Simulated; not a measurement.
Entries from a set of simulations; values are calculated unless marked as measured.

```cif
data_fe9pb
_symmetry_space_group_name_H-M 'P 1'
_symmetry_Int_Tables_number 1
_cell_length_a 4.0588
_cell_length_b 4.0588
_cell_length_c 23.2640
_cell_angle_alpha 90.000
_cell_angle_beta 90.000
_cell_angle_gamma 90.000
_cell_volume 383.25
loop_
_atom_site_label
_atom_site_type_symbol
_atom_site_fract_x
_atom_site_fract_y
_atom_site_fract_z
_atom_site_occupancy
Fe1 Fe 0.00000 0.00000 0.36537 1
Fe2 Fe 0.50000 0.50000 0.36537 1
Fe3 Fe 0.00000 0.50000 0.42705 1
Fe4 Fe 0.50000 0.00000 0.42705 1
Fe5 Fe 0.00000 0.00000 0.48867 1
Fe6 Fe 0.50000 0.50000 0.48837 1
Fe7 Fe 0.00000 0.50000 0.54913 1
Fe8 Fe 0.50000 0.00000 0.54913 1
Fe9 Fe 0.00000 0.00000 0.60668 1
Pb10 Pb 0.50000 0.50000 0.63742 1
_calc_subject 'Simulated STM of Fe(100)-c(2x2)-Pb surface alloy'
_calc_method 'plane-wave DFT, PBE, built-in PAW; Tersoff-Hamann images (and 1 further level or step)'
_calc_program 'unnamed code'
_calc_settings_of_one_run 'cutoff 420 eV, 16×16×1 k-mesh, Fermi-Dirac occupations, smearing width 0.05 eV, collinear spin, surface Fe(100)-c(2x2)-Pb surface alloy, biases (-0.05, -0.4, -1.2, 0.05, 0.4, 1.2) V, heights (3, 4.5) Å, PAW set soft 2, starting moments 2.5 2.5 2.5 2.5 2.5 2.5 2.5 2.5 2.5 0 μB'
_calc_cost '4 runs, 3.9 min in all on 4 threads of AMD EPYC 9R45 (Zen 5), shared host (the runs of this entry)'
_calc_notes 'The run is spin-polarised, with a total moment of 23.15 μB a cell (absolute 24.44). The program’s warnings: moment headroom below auto and xc potential rough in thin density. Windows of 0.1 eV or less hold few states of the mesh, so their images are sensitive to sampling. The in-plane cell was held at the value typed in, not relaxed. Spin-orbit coupling is left out, which matters for the bands of elements this heavy.'
_calc_work_function '4.00 eV'
_calc_filled_states_sample_bias_minus_0p05_v_setpoint_the_mean_density_at_3_a 'corrugation 0.22 Å, highest over Pb'
_calc_filled_states_sample_bias_minus_0p05_v_setpoint_the_mean_density_at_4p5_a 'corrugation 0.057 Å, highest over Pb'
_calc_filled_states_sample_bias_minus_0p4_v_setpoint_the_mean_density_at_3_a 'corrugation 0.45 Å, highest over Pb'
_calc_filled_states_sample_bias_minus_0p4_v_setpoint_the_mean_density_at_4p5_a 'corrugation 0.18 Å, highest over Pb'
_calc_filled_states_sample_bias_minus_1p2_v_setpoint_the_mean_density_at_3_a 'corrugation 0.63 Å, highest over Pb'
_calc_filled_states_sample_bias_minus_1p2_v_setpoint_the_mean_density_at_4p5_a 'corrugation 0.27 Å, highest over Pb'
_calc_empty_states_sample_bias_plus_0p05_v_setpoint_the_mean_density_at_3_a 'corrugation 0.50 Å, highest over Pb'
_calc_empty_states_sample_bias_plus_0p05_v_setpoint_the_mean_density_at_4p5_a 'corrugation 0.25 Å, highest over Pb'
_calc_empty_states_sample_bias_plus_0p4_v_setpoint_the_mean_density_at_3_a 'corrugation 0.48 Å, highest over Pb'
_calc_empty_states_sample_bias_plus_0p4_v_setpoint_the_mean_density_at_4p5_a 'corrugation 0.21 Å, highest over Pb'
_calc_empty_states_sample_bias_plus_1p2_v_setpoint_the_mean_density_at_3_a 'corrugation 0.29 Å, highest over Pb'
_calc_empty_states_sample_bias_plus_1p2_v_setpoint_the_mean_density_at_4p5_a 'corrugation 0.13 Å, highest over Pb'
```

[Logs are printed without paths, hosts, clocks, repeated set-up lines and the standing remarks that a program may print on its own settings, such as how far it seeks lower states.]

[Hosts, paths, dates, database ids (printed as entryN), source tags and the programs' standing remarks are cut or masked in the printed files.]
